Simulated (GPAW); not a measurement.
# Cl K-edge XANES of KCaCl3 (Cm), part 2 of 4

How do site, polarisation and core hole shape the Cl K edge of KCaCl3 (Cm)?

GPAW 26.7.0; X-ray absorption from dipole matrix elements to empty bands, plane-wave PAW LDA.

So far. Step 2 (Ground state of the crystal): The mesh shows a gap of 4.34 eV, so the hole is first treated in a charged cell, without the excited electron. Step 3 (Spectrum without a core hole, Cl atom 3): Main maxima below 24 eV (height): 2.0 eV (1.35), 4.5 eV (1.92), 6.6 eV (1.33), 9.7 eV (0.98), 15.4 eV (1.52) and 21.2 eV (0.94). A K edge sees empty p states on the absorber.

## Step 4: Spectrum without a core hole, Cl atom 4

This cheap baseline ignores the attraction of the hole: it shows the absorber's empty states as they are in the ground state. The data set with a hole of occupation 0 only carries the core orbital.

The absorber has 2 Ca at 2.70 Å (linear, site symmetry m).

File xas.py:

```python
import numpy as np
from ase import Atoms
from ase.parallel import parprint, paropen
from gpaw import GPAW, PW, FermiDirac, Mixer, MixerDif, setup_paths
from gpaw.test import gen
setup_paths.insert(0, '.')
gen('Cl', name='nch1s', xcname='LDA', corehole=(1, 0, 0), write_xml=True)
from gpaw.mpi import world
world.barrier()

atoms = Atoms('CaKCl3',
    cell=[[3.822865, -3.824314, 0],
     [3.822865, 3.824314, 0],
     [-0.000528, 0, 5.406517]],
    scaled_positions=[[0.497894, 0.497894, 0.485213],
     [0.998047, 0.998047, 0.999985],
     [0.999421, 0.495523, 0.482776],
     [0.507289, 0.507289, 0.985141],
     [0.495523, 0.999421, 0.482776]],
    pbc=True)
atoms.calc = calc = GPAW(legacy_gpaw=True, mode=PW(430), xc='LDA', setups={3: 'nch1s'},
    kpts={'size': (4, 4, 4), 'gamma': True}, occupations=FermiDirac(0.02),
    charge=0, mixer=Mixer(0.1, 5, 50), maxiter=150,
    convergence={'density': 0.0001}, txt='scf.txt')
energy = atoms.get_potential_energy() + calc.get_reference_energy()
ef = calc.get_fermi_level()
out = dict(energy=energy, fermi=ef, forces=atoms.get_forces().tolist())
parprint(f'all-electron energy {energy:.4f} eV, Fermi level {ef:.4f} eV')
ev = np.array([[calc.get_eigenvalues(k, s) for k in range(len(calc.get_ibz_k_points()))] for s in range(calc.get_number_of_spins())])
out['homo'], out['lumo'], out['counts'] = ev[ev < ef].max(), ev[ev > ef].min(), sorted(set((ev < ef).sum((0, 2)).tolist()))
out['filled'] = (ev[:, 0] < ef).sum(1).tolist()

from ase.units import Ha
from gpaw.xas import dipole_matrix_elements
nb = int(calc.get_number_of_electrons() / 2) + 97
top, nb = nb, nb + 8 + nb // 12
nscf = calc.fixed_density(kpts={'size': (3, 3, 3), 'gamma': True}, nbands=nb,
    convergence={'bands': top, 'eigenstates': 1e-5}, maxiter=60, txt='nscf.txt')
cell = atoms.cell.array
ops = [cell.T @ U.T @ np.linalg.inv(cell.T) for U in nscf.wfs.kd.symmetry.op_scc]
filled = [20]  # bands filled in the ground state, by spin
E = np.arange(-25, 34, 0.1)
fwhm = np.interp(E, [4, 25], [0.9, 3.5])
Y, X, zero, highest = 0, 0, 1e9, 1e9
for spin in range(nscf.get_number_of_spins()):
    wfs = nscf.wfs
    A = dipole_matrix_elements(wfs.setups[3])
    eps = np.zeros((wfs.kd.nibzkpts, nb))
    d = np.zeros((3, A.shape[1], wfs.kd.nibzkpts, nb), complex)
    for kpt in wfs.kpt_u:
        if kpt.s == spin and 3 in kpt.P_ani:
            eps[kpt.k] = kpt.eps_n * Ha
            d[:, :, kpt.k] = (kpt.weight * wfs.nspins / 2) ** 0.5 * np.inner(A, kpt.P_ani[3])
    world.sum(eps)
    world.sum(d)
    T = np.einsum('amkn,bmkn->abkn', d, d.conj()).real
    T = sum(np.einsum('ai,ijkn,bj->abkn', R, T, R) for R in ops) / len(ops)
    empty = np.ones_like(eps, bool) & (np.arange(nb) >= filled[spin])
    zero, highest = min(zero, eps[empty].min()), min(highest, eps[:, top - 1].min())
    lines = [(eps, T, empty)] if spin == 0 else lines + [(eps, T, empty)]
for eps, T, empty in lines:
    f = np.einsum('aakn->akn', T).reshape(3, -1)
    x = eps.ravel() - zero
    w = np.interp(x, E, fwhm) / 2.35482
    g = np.exp(-0.5 * ((E[:, None] - x) / w) ** 2) / (w * (2 * np.pi) ** 0.5)
    Y = Y + (f * empty.ravel()) @ g.T
    X = X + (f * ~empty.ravel()) @ g.T
out.update(E=E.round(2).tolist(), xas=Y.tolist(), xes=X.tolist(), zero=zero, valid=highest - zero, nk=len(eps), nb=nb)
for i in range(0, len(E), 10):
    parprint(f'{E[i]:7.2f}', *(f'{v:10.3e}' for v in Y[:, i]))
import json
with paropen('out.json', 'w') as f:
    json.dump(out, f)
```

The run is started by

```sh
$ OMP_NUM_THREADS=1 mpirun -n 4 gpaw python xas.py
```

Numbers of over 12 decimals in the logs are rounded to 6 here.

What it wrote:

```text
Input parameters:
  convergence: {density: 0.0001}
  kpts: {gamma: True,
         size: (4, 4, 4)}
  maxiter: 150
  mixer: {backend: pulay,
          beta: 0.1,
          method: separate,
          nmaxold: 5,
          weight: 50}
  mode: {ecut: 430.0,
         name: pw}
  occupations: {fixmagmom: False,
                name: fermi-dirac,
                width: 0.02}
  setups: {3: nch1s}

Initialize ...

[...]
*p    :     0.680261
*d    :     0.000000
--------------------------------

Diagonalizing with gridspacing h=0.050

state   all-electron     PAW
-------------------------------
3s:      -0.760282    -0.760987
3p:      -0.319739    -0.320416
*d:                    0.046341
*f:                    0.076040
-------------------------------
all-electron energy -72385.7514 eV, Fermi level 1.4451 eV
[...]
32.00  2.200e-06  2.205e-06  2.038e-06
  33.00  2.076e-06  2.076e-06  1.714e-06
[key lines of the parts left out:]
Converged after 15 iterations.
Dipole moment: (0.801550, -0.000000, 4.762520) |e|*Ang
Free energy:    -21.279624
Fermi level: 1.44513
```

Wall time 30 s (4 MPI ranks of Arm Neoverse V2, shared host); peak memory 0.25 GiB; 2 min of CPU time.

The Cl K spectrum, Cl atom 4, no core hole (energy from the lowest empty level; intensity scaled to a mean of 1 over the first 20 eV; polarised curves are means over the symmetry-equivalent atoms):

| E (eV) | isotropic | ε ∥ x | ε ∥ z |
| --- | --- | --- | --- |
| -2.0 | 0.00 | 0.00 | 0.00 |
| -1.4 | 0.00 | 0.00 | 0.00 |
| -0.8 | 0.00 | 0.00 | 0.00 |
| -0.2 | 0.00 | 0.00 | 0.00 |
| 0.4 | 0.03 | 0.04 | 0.01 |
| 1.0 | 0.23 | 0.31 | 0.06 |
| 1.6 | 0.99 | 1.40 | 0.17 |
| 2.2 | 1.25 | 1.81 | 0.12 |
| 2.8 | 0.89 | 1.28 | 0.12 |
| 3.4 | 1.40 | 1.67 | 0.83 |
| 4.0 | 1.64 | 1.22 | 2.47 |
| 4.6 | 1.90 | 1.77 | 2.17 |
| 5.2 | 1.62 | 1.55 | 1.79 |
| 5.8 | 1.21 | 0.93 | 1.78 |
| 6.4 | 1.30 | 0.42 | 3.05 |
| 7.0 | 1.14 | 0.26 | 2.90 |
| 7.6 | 0.69 | 0.25 | 1.57 |
| 8.2 | 0.62 | 0.38 | 1.11 |
| 8.8 | 0.78 | 0.68 | 0.99 |
| 9.4 | 0.96 | 1.00 | 0.88 |
| 10.0 | 0.96 | 1.05 | 0.76 |
| 10.6 | 0.82 | 0.91 | 0.63 |
| 11.2 | 0.78 | 0.89 | 0.53 |
| 11.8 | 0.74 | 0.89 | 0.45 |
| 12.4 | 0.61 | 0.71 | 0.40 |
| 13.0 | 0.55 | 0.63 | 0.41 |
| 13.6 | 0.75 | 0.87 | 0.51 |
| 14.2 | 1.11 | 1.30 | 0.73 |
| 14.8 | 1.41 | 1.62 | 0.98 |
| 15.4 | 1.52 | 1.68 | 1.19 |
| 16.0 | 1.44 | 1.52 | 1.30 |
| 16.6 | 1.28 | 1.29 | 1.27 |
| 17.2 | 1.10 | 1.10 | 1.11 |
| 17.8 | 0.95 | 0.98 | 0.89 |
| 18.4 | 0.84 | 0.90 | 0.71 |
| 19.0 | 0.79 | 0.86 | 0.66 |
| 19.6 | 0.81 | 0.86 | 0.73 |
| 20.2 | 0.88 | 0.89 | 0.86 |
| 20.8 | 0.93 | 0.91 | 0.98 |
| 21.4 | 0.94 | 0.89 | 1.04 |
| 22.0 | 0.91 | 0.85 | 1.03 |
| 22.6 | 0.86 | 0.80 | 0.98 |
| 23.2 | 0.83 | 0.78 | 0.91 |
| 23.8 | 0.81 | 0.79 | 0.87 |
| 24.4 | 0.83 | 0.81 | 0.88 |
| 25.0 | 0.89 | 0.85 | 0.98 |
| 25.6 | 1.00 | 0.92 | 1.16 |
| 26.2 | 1.15 | 1.03 | 1.39 |
| 26.8 | 1.29 | 1.14 | 1.59 |
| 27.4 | 1.39 | 1.23 | 1.72 |
| 28.0 | 1.42 | 1.26 | 1.73 |
| 28.6 | 1.37 | 1.24 | 1.64 |
| 29.2 | 1.28 | 1.17 | 1.51 |
| 29.8 | 1.19 | 1.10 | 1.37 |
| 30.4 | 1.12 | 1.05 | 1.24 |
| 31.0 | 1.07 | 1.04 | 1.13 |

Main maxima below 24 eV (height): 2.0 eV (1.35), 4.5 eV (1.92), 6.6 eV (1.33), 9.7 eV (0.99), 15.4 eV (1.52) and 21.2 eV (0.94). 

The same matrix elements for filled bands give the Cl K emission of Cl atom 4 (ground-state approximation; energy from the lowest empty level, largest value 1):

| E (eV) | emission |
| --- | --- |
| -24.00 | 0.00 |
| -23.25 | 0.00 |
| -22.50 | 0.00 |
| -21.75 | 0.00 |
| -21.00 | 0.00 |
| -20.25 | 0.00 |
| -19.50 | 0.00 |
| -18.75 | 0.00 |
| -18.00 | 0.00 |
| -17.25 | 0.00 |
| -16.50 | 0.00 |
| -15.75 | 0.00 |
| -15.00 | 0.00 |
| -14.25 | 0.00 |
| -13.50 | 0.00 |
| -12.75 | 0.00 |
| -12.00 | 0.00 |
| -11.25 | 0.00 |
| -10.50 | 0.00 |
| -9.75 | 0.00 |
| -9.00 | 0.00 |
| -8.25 | 0.00 |
| -7.50 | 0.01 |
| -6.75 | 0.17 |
| -6.00 | 0.74 |
| -5.25 | 0.97 |
| -4.50 | 0.70 |
| -3.75 | 0.06 |
| -3.00 | 0.00 |
| -2.25 | 0.00 |
| -1.50 | 0.00 |
| -0.75 | 0.00 |
| 0.00 | 0.00 |
| 0.75 | 0.00 |
| 1.50 | 0.00 |
| 2.25 | 0.00 |
| 3.00 | 0.00 |

Emission maxima: -5.0 eV (1.00).

## Step 5: Reference energy of the supercell

The photon energy needs a difference of total energies, so the cell and mesh of the coming hole run are first run without a hole.

File scf.py:

```python
import numpy as np
from ase import Atoms
from ase.parallel import parprint, paropen
from gpaw import GPAW, PW, FermiDirac, Mixer, MixerDif, setup_paths
from gpaw.test import gen
setup_paths.insert(0, '.')
gen('Cl', name='nch1s', xcname='LDA', corehole=(1, 0, 0), write_xml=True)
from gpaw.mpi import world
world.barrier()

atoms = Atoms('Ca2K2Cl6',
    cell=[[-7.64573, 0, 0],
     [3.822337, -3.824314, 5.406517],
     [3.822337, 3.824314, 5.406517]],
    scaled_positions=[[0.7447125, 0.2426065, 0.2426065],
     [0.2447125, 0.7426065, 0.7426065],
     [0.5019455, 0.4999925, 0.4999925],
     [0.0019455, 0.9999925, 0.9999925],
     [0.493916, 0.493337, 0.989439],
     [0.993916, 0.993337, 0.489439],
     [0.9852815, 0.4925705, 0.4925705],
     [0.4852815, 0.9925705, 0.9925705],
     [0.493916, 0.989439, 0.493337],
     [0.993916, 0.489439, 0.993337]],
    pbc=True)
atoms.calc = calc = GPAW(legacy_gpaw=True, mode=PW(430), xc='LDA', setups={4: 'nch1s'},
    kpts={'size': (2, 2, 2), 'gamma': True}, occupations=FermiDirac(0.02),
    charge=0, mixer=Mixer(0.1, 5, 50), maxiter=150,
    convergence={'density': 0.0001}, txt='scf.txt')
energy = atoms.get_potential_energy() + calc.get_reference_energy()
ef = calc.get_fermi_level()
out = dict(energy=energy, fermi=ef, forces=atoms.get_forces().tolist())
parprint(f'all-electron energy {energy:.4f} eV, Fermi level {ef:.4f} eV')
ev = np.array([[calc.get_eigenvalues(k, s) for k in range(len(calc.get_ibz_k_points()))] for s in range(calc.get_number_of_spins())])
out['homo'], out['lumo'], out['counts'] = ev[ev < ef].max(), ev[ev > ef].min(), sorted(set((ev < ef).sum((0, 2)).tolist()))
out['filled'] = (ev[:, 0] < ef).sum(1).tolist()
import json
with paropen('out.json', 'w') as f:
    json.dump(out, f)
```

The run is started by

```sh
$ OMP_NUM_THREADS=1 mpirun -n 4 gpaw python scf.py
```

What it wrote:

```text
Input parameters:
  convergence: {density: 0.0001}
  kpts: {gamma: True,
         size: (2, 2, 2)}
  maxiter: 150
  mixer: {backend: pulay,
          beta: 0.1,
          method: separate,
          nmaxold: 5,
          weight: 50}
  mode: {ecut: 430.0,
         name: pw}
  occupations: {fixmagmom: False,
                name: fermi-dirac,
                width: 0.02}
  setups: {4: nch1s}

Initialize ...

[...]
3s(2) :    -0.760282     1.143215
*s    :     0.239718
3p(5) :    -0.319739     1.008389
*p    :     0.680261
*d    :     0.000000
--------------------------------

Diagonalizing with gridspacing h=0.050

state   all-electron     PAW
-------------------------------
3s:      -0.760282    -0.760987
3p:      -0.319739    -0.320416
*d:                    0.046341
*f:                    0.076040
-------------------------------
all-electron energy -144771.4854 eV, Fermi level 1.4451 eV
[key lines of the parts left out:]
Converged after 15 iterations.
Dipole moment: (-0.396803, 0.000000, 18.399332) |e|*Ang
Free energy:    -42.541942
Fermi level: 1.44511
```

It took 16 s on 4 MPI ranks; peak memory 0.28 GiB; 66 s of CPU time.

Reference energy: -144771.485 eV with the cores included.

(Continued in part 3 of 4.)

[Banner, clock and machine lines of the logs are left out without a mark of their own.]

[Logs are printed without paths, hosts, clocks, repeated set-up lines and the standing remarks that a program may print on its own settings, such as how far it seeks lower states.]

[Hosts, paths, dates, database ids (printed as entryN), source tags and the programs' standing remarks are cut or masked in the printed files.]

[Lists of maxima count a maximum above −3 eV only where it reaches 4 % of the highest in the window and stands out from its surroundings by 2 % of it (1.5 % where it reaches 55 %); shoulders and weaker maxima are passed over, and of the rest the first, up to two pre-edge ones and the few strongest are named.]
